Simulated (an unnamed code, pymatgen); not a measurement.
**What cell gives these lines?**

Radiation: Mo Kα1 X-rays, λ = 0.7093 Å. One phase. Its formula is Cd2ClH2.9. Its calculated density is 5.29 g/cm³.

The pattern is calculated, not measured: kinematic powder X-ray diffraction, neutral independent atoms without anomalous dispersion, Lorentz-polarisation factor of an unpolarised beam without monochromator (pymatgen; isotropic B of 1.33 Å² (Cd), 1.79 Å² (Cl) and 2.25 Å² (H)). In this Laue class inequivalent planes fall at the same angle; a line is named by one strong member, which may differ between radiations. Listed are lines of intensity 0.1 or more between 2° and 40°, the first 28.

```csv
2θ (°),I
5.122,0.4
10.255,30.9
13.560,9.2
14.504,100.0
15.409,9.5
17.031,41.3
20.581,24.4
20.594,5.6
23.599,19.5
24.164,0.1
24.739,10.6
25.790,13.3
25.822,1.8
27.315,1.2
27.810,12.5
28.306,7.5
29.247,6.4
29.276,7.0
31.510,5.3
31.519,7.0
34.071,5.5
34.453,3.0
35.262,3.2
36.403,0.8
36.457,1.1
36.786,8.1
37.918,4.3
37.941,2.4
```

Find the lattice, the cell and the symmetry.

A cell with hexagonal axes accounts for every line: 1/d² = 4(h² + hk + k²)/(3a²) + l²/c². Least squares over the listed lines gives 4/(3a²) = 0.110817 and 1/c² = 0.015877 Å⁻².

```
2θ (°)  1/d² obs  hkl  1/d² calc
 5.122   0.01587  001    0.01588
10.255   0.06350  002    0.06351
13.560   0.11081  100    0.11082
14.504   0.12669  011    0.12669
15.409   0.14290  003    0.14289
17.031   0.17433  102    0.17432
20.581   0.25372  013    0.25371
20.594   0.25404  004    0.25403
23.599   0.33246  110    0.33245
24.164   0.34833  111    0.34833
24.739   0.36484  104    0.36485
25.790   0.39596  112    0.39596
25.822   0.39693  005    0.39693
27.315   0.44326  200    0.44327
27.810   0.45915  201    0.45914
28.306   0.47534  113    0.47534
29.247   0.50677  022    0.50677
29.276   0.50775  015    0.50774
```

(The table shows the first 18 lines; the rest index alike.) Cell: a = 3.4687 Å, c = 7.9363 Å; volume 82.7 Å³.

In the true structure no condition holds for general hkl: the lattice is primitive. The space group sets no further condition on zones or rows. Absences alone leave P3, P-3, P312, P321, P3m1, P31m, P-31m, P-3m1, P6, P-6, P6/m, P622, P6mm, P-6m2, P-62m and P6/mmm; intensities must choose among them.

Z = ρV/(1.6605 M) = 5.29 × 82.7/(1.6605 × 263.20) = 1.00, so Z = 1.

The structure behind the pattern is Cd₂ClH₂.₉ in P-3m1 (no. 164):

```csv
site,atom,x,y,z,occupancy
2d,Cd,1/3,2/3,0.2819,1
1a,Cl,0,0,0,1
2d,H,1/3,2/3,0.7172,0.95
1b,H,0,0,1/2,1
```

A made-up structure: cell and coordinates come from a PBE relaxation of a made-up starting structure. For this simulation it was changed by hand, without relaxation: 0.05 of the H site 3 is left empty.

Wall times of the underlying runs (Cd2H3Cl), all on 4 threads of Arm Neoverse V1, shared host:

| program | run | level | atoms | k-mesh | cutoff | wall time |
| --- | --- | --- | --- | --- | --- | --- |
| pymatgen | X-ray powder pattern | – | – | – | – | 1.4 s |
| unnamed code | cell relaxation | PBE | 6 | 9×9×5 | 420 eV | 18 s |

[Logs are printed without paths, hosts, clocks, repeated set-up lines and the standing remarks that a program may print on its own settings, such as how far it seeks lower states.]

[A formula made up here can match a known compound.]
